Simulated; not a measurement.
# Na on Au(111): change of the work function

Wanted: Δφ(θ) for Na/Au(111), starting from the fcc site.

Method: plane-wave DFT, PBE, built-in PAW.

Report form: the programs' logs are mostly left out.

**1. The starting structure**

The cell holds 4 atoms: 4 Au. Cell: a = 2.885 Å, b = 2.885 Å, c = 25.067 Å, α = 90.0°, β = 90.0°, γ = 60.0°. Vacuum lies along c.

**2. The clean slab**

The bare slab comes first, as the zero from which every change is counted. The two lowest layers are held at bulk places and the upper ones relax. The dipole correction removes the false field that a one-sided slab makes across the periodic vacuum, so each face gets a flat vacuum level of its own.

The input, input.yaml:

```yaml
crystal:
  lattice:
    - [2.8849956672, 0.0, 0.0]
    - [1.4424978336, 2.4984795376, 0.0]
    - [0.0, 0.0, 25.0667672949]
  atoms:
    - { symbol: Au, position: [0.0, 0.0, 0.3590411118] }
    - { symbol: Au, position: [0.3333333333, 0.3333333333, 0.4530137039] }
    - { symbol: Au, position: [0.6666666667, 0.6666666667, 0.5469862961] }
    - { symbol: Au, position: [0.0, 0.0, 0.6409588882] }
kpoints:
  mp_grid: { grid: [12, 12, 1] }
hamiltonian:
  xc: pbe
scf:
  occupations: { method: fermi_dirac, width: 0.1 }
  convergence: { dr2_threshold: 1.0e-08 }
efield:
  axis: 3
  dipole_correction: true
  ramp_position: 0.97
  ramp_width: 0.06
relax:
  f_tol: 0.02
  max_steps: 60
  constraints: [{ sites: [0, 1] }]
output:
  write_potential: true
  write_density: true
  volumetric_format: npy
```

On the command line:

```sh
$ dft run input.yaml --threads 4 --pin off --max-ram 16384MiB --backend cpu --events-out ev --progress --plain --runs-dir out
```

Wall time 18 s (4 threads of Arm Neoverse V1, shared host); peak memory 0.51 GiB; 64 s of CPU time.

The steps of the relaxation:

```csv
step,energy less that of the first step (eV),largest force component (eV/Å)
1,0.0000,0.4529
2,-0.0379,0.1601
3,-0.0404,0.0334
4,-0.0405,0.0003
```

Forces are held to the 6 operations that the run works with; a distortion that breaks them can't arise in this run.

The atoms that moved most (Å):

```
atom     dx     dy     dz  length
 Au4  0.000  0.000  0.225   0.225
 Au3  0.000  0.000  0.081   0.081
```

This step gave:

```yaml
energy_at_zero_smearing: -52596.6482 eV
work_function_upper_face: 5.161 eV
work_function_lower_face: 5.089 eV
dipole_along_the_normal: -0.002856 e·Å
step_between_the_vacuum_levels: 0.07171 eV
```

Running mean over 2.356 Å of the planar mean; the ramp of the sawtooth is left out. Table of electron's electrostatic potential energy less the Fermi level by z:

z (Å), electron's electrostatic potential energy less the Fermi level (eV) and a bar from the least value:
```
      3.5       5.09 ##############################
      4.0       5.09 ##############################
      4.5       5.09 ##############################
      5.0       5.09 ##############################
      5.5       5.07 ##############################
      6.0       5.03 ##############################
      6.5       4.84 #############################
      7.0       4.02 ############################
      7.5       1.06 #####################
      8.0      -3.47 ###########
      8.5      -7.10 ####
      9.0      -8.30 #
      9.5      -8.57 
     10.0      -8.66 
     10.5      -8.70 
     11.0      -8.73 
     11.5      -8.66 
     12.0      -8.28 #
     12.5      -8.00 ##
     13.0      -8.13 #
     13.5      -8.52 
     14.0      -8.47 #
     14.5      -7.78 ##
     15.0      -7.31 ###
     15.5      -7.54 ###
     16.0      -8.13 #
     16.5      -7.87 ##
     17.0      -5.77 ######
     17.5      -1.46 ################
     18.0       2.69 #########################
     18.5       4.60 #############################
     19.0       5.02 ##############################
     19.5       5.13 ##############################
     20.0       5.15 ##############################
     20.5       5.16 ##############################
     21.0       5.16 ##############################
     21.5       5.16 ##############################
     22.0       5.16 ##############################
```

The relaxation took 4 steps and lowered the energy by 0.040 eV; the largest force on the free atoms ends at 3.3e-4 eV/Å.

The work function of the upper face is 5.16 eV.

**3. The covered slab, k-mesh 4×4×1, coverage 0.111 ML**

System of this step: Na/Au(111). The cell holds 37 atoms: 36 Au and 1 Na. Cell: a = 8.655 Å, b = 8.655 Å, c = 27.919 Å, α = 90.0°, β = 90.0°, γ = 60.0°. Vacuum lies along c.

The clean slab as it ended is repeated in the plane and the adsorbate is set on one face; the cell's size fixes the coverage, and the k-mesh shrinks with it to keep the sampling density about even. Adsorbate and upper layers relax, since the dipole depends on the height.

The input, input.yaml:

```yaml
crystal:
  lattice:
    - [8.6549870016, 0.0, 0.0]
    - [4.3274935008, 7.4954386128, 0.0]
    - [0.0, 0.0, 27.9191472086]
  atoms:
    - { symbol: Au, position: [0.0, 0.0, 0.3223594164] }
    - { symbol: Au, position: [0.1111111111, 0.1111111111, 0.4067312305] }
    - { symbol: Au, position: [0.2222222222, 0.2222222222, 0.4940191977] }
    - { symbol: Au, position: [0.0, 0.0, 0.5835453837] }
    - { symbol: Au, position: [0.0, 0.3333333333, 0.3223594164] }
    - { symbol: Au, position: [0.1111111111, 0.4444444444, 0.4067312305] }
    - { symbol: Au, position: [0.2222222222, 0.5555555556, 0.4940191977] }
    - { symbol: Au, position: [0.0, 0.3333333333, 0.5835453837] }
[... 25 atom lines left out ...]
    - { symbol: Au, position: [0.7777777778, 0.7777777778, 0.4067312305] }
    - { symbol: Au, position: [0.8888888889, 0.8888888889, 0.4940191977] }
    - { symbol: Au, position: [0.6666666667, 0.6666666667, 0.5835453837] }
    - { symbol: Na, position: [0.1111111111, 0.1111111111, 0.6776405836] }
kpoints:
  mp_grid: { grid: [4, 4, 1] }
hamiltonian:
  xc: pbe
scf:
  occupations: { method: fermi_dirac, width: 0.1 }
  convergence: { dr2_threshold: 1.0e-08 }
efield:
  axis: 3
  dipole_correction: true
  ramp_position: 0.97
  ramp_width: 0.06
relax:
  f_tol: 0.02
  max_steps: 60
  constraints:
    - { sites: [0, 1, 4, 5, 8, 9, 12, 13, 16, 17, 20, 21, 24, 25, 28, 29, 32, 33] }
output:
  write_potential: true
  write_density: true
  volumetric_format: npy
```

The job ended after 15 min (4 threads; peak memory 12 GiB; 44 min of CPU time).

Relaxation path:

```
step  energy less that of the first step (eV)  largest force component (eV/Å)
   1                                   0.0000                          0.5615
   2                                  -0.0571                          0.3489
   3                                  -0.0778                          0.1505
   4                                  -0.0820                          0.0221
   5                                  -0.0822                          0.0017
```

Forces are held to the 6 operations that the run works with; a distortion that breaks them can't arise in this run.

The atoms that moved most (Å):

```
atom     dx      dy      dz  length
Na37  0.000   0.000  -0.230   0.230
Au24  0.000   0.000   0.055   0.055
Au20  0.000   0.000   0.055   0.055
Au32  0.000   0.000   0.055   0.055
Au36  0.000   0.000   0.035   0.035
Au28  0.000   0.000   0.035   0.035
Au12  0.000   0.000   0.035   0.035
Au16  0.016  -0.009   0.006   0.019
```

The relaxed structure:

```xyz
37
Lattice="8.6550 0.0000 0.0000 4.3275 7.4954 0.0000 0.0000 0.0000 27.9191" Properties=species:S:1:pos:R:3
Au    0.0000    0.0000    9.0000
Au    1.4425    0.8328   11.3556
Au    2.8872    1.6669   13.7891
Au   -0.0156   -0.0090   16.2985
Au    1.4425    2.4985    9.0000
Au    2.8850    3.3313   11.3556
Au    4.3297    4.1629   13.8107
Au    1.4425    2.5165   16.2985
Au    2.8850    4.9970    9.0000
Au    4.3275    5.8298   11.3556
Au    5.7700    6.6601   13.7891
Au    2.8852    4.9968   16.3274
Au    2.8850    0.0000    9.0000
Au    4.3275    0.8328   11.3556
Au    5.7700    1.6682   13.8107
Au    2.9006   -0.0090   16.2985
Au    4.3275    2.4985    9.0000
Au    5.7700    3.3313   11.3556
Au    7.2103    4.1629   13.8107
Au    4.3275    2.4985   16.3475
Au    5.7700    4.9970    9.0000
Au    7.2125    5.8298   11.3556
Au    8.6556    6.6623   13.7938
Au    5.7700    4.9970   16.3475
Au    5.7700    0.0000    9.0000
Au    7.2125    0.8328   11.3556
Au    8.6528    1.6669   13.7891
Au    5.7700    0.0003   16.3274
Au    7.2125    2.4985    9.0000
Au    8.6550    3.3313   11.3556
Au   10.0975    4.1648   13.7938
Au    7.2125    2.4985   16.3475
Au    8.6550    4.9970    9.0000
Au   10.0975    5.8298   11.3556
Au   11.5394    6.6623   13.7938
Au    8.6548    4.9968   16.3274
Na    1.4425    0.8328   18.6888
```

This step gave:

```
energy at zero smearing        : -474857.2809 eV
work function, upper face      : 2.935 eV
work function, lower face      : 5.099 eV
dipole along the normal        : 0.7758 e·Å
step between the vacuum levels : -2.164 eV
```

Running mean over 2.356 Å of the planar mean; the ramp of the sawtooth is left out. Electron's electrostatic potential energy less the Fermi level against z:

| z (Å) | electron's electrostatic potential energy less the Fermi level (eV) |
| --- | --- |
| 3.5 | 5.10 |
| 4.0 | 5.10 |
| 4.5 | 5.10 |
| 5.0 | 5.09 |
| 5.5 | 5.08 |
| 6.0 | 5.04 |
| 6.5 | 4.85 |
| 7.0 | 4.04 |
| 7.5 | 1.07 |
| 8.0 | -3.46 |
| 8.5 | -7.05 |
| 9.0 | -8.29 |
| 9.5 | -8.55 |
| 10.0 | -8.64 |
| 10.5 | -8.69 |
| 11.0 | -8.72 |
| 11.5 | -8.64 |
| 12.0 | -8.23 |
| 12.5 | -7.93 |
| 13.0 | -8.07 |
| 13.5 | -8.47 |
| 14.0 | -8.43 |
| 14.5 | -7.64 |
| 15.0 | -7.07 |
| 15.5 | -7.34 |
| 16.0 | -8.10 |
| 16.5 | -8.00 |
| 17.0 | -6.26 |
| 17.5 | -2.53 |
| 18.0 | 1.12 |
| 18.5 | 2.69 |
| 19.0 | 2.77 |
| 19.5 | 2.68 |
| 20.0 | 2.80 |
| 20.5 | 2.91 |
| 21.0 | 2.93 |
| 21.5 | 2.93 |
| 22.0 | 2.93 |
| 22.5 | 2.93 |
| 23.0 | 2.93 |
| 23.5 | 2.93 |
| 24.0 | 2.93 |
| 24.5 | 2.93 |

The relaxation took 5 steps and lowered the energy by 0.082 eV; the largest force on the free atoms ends at 0.0017 eV/Å.

The covered face has 2.93 eV, -2.23 eV against the clean one; the bare back face has moved by +0.01 eV, a measure of how thin the slab is.

[end of part 1 of 2]

[Logs are printed without paths, hosts, clocks, repeated set-up lines and the standing remarks that a program may print on its own settings, such as how far it seeks lower states.]

[Hosts, paths, dates, database ids (printed as entryN), source tags and the programs' standing remarks are cut or masked in the printed files.]

[Maps of the electrostatic potential energy from the program leave out the sawtooth potential of an applied field or a dipole correction, so their vacuum need not be flat; planar profiles and work functions include it.]
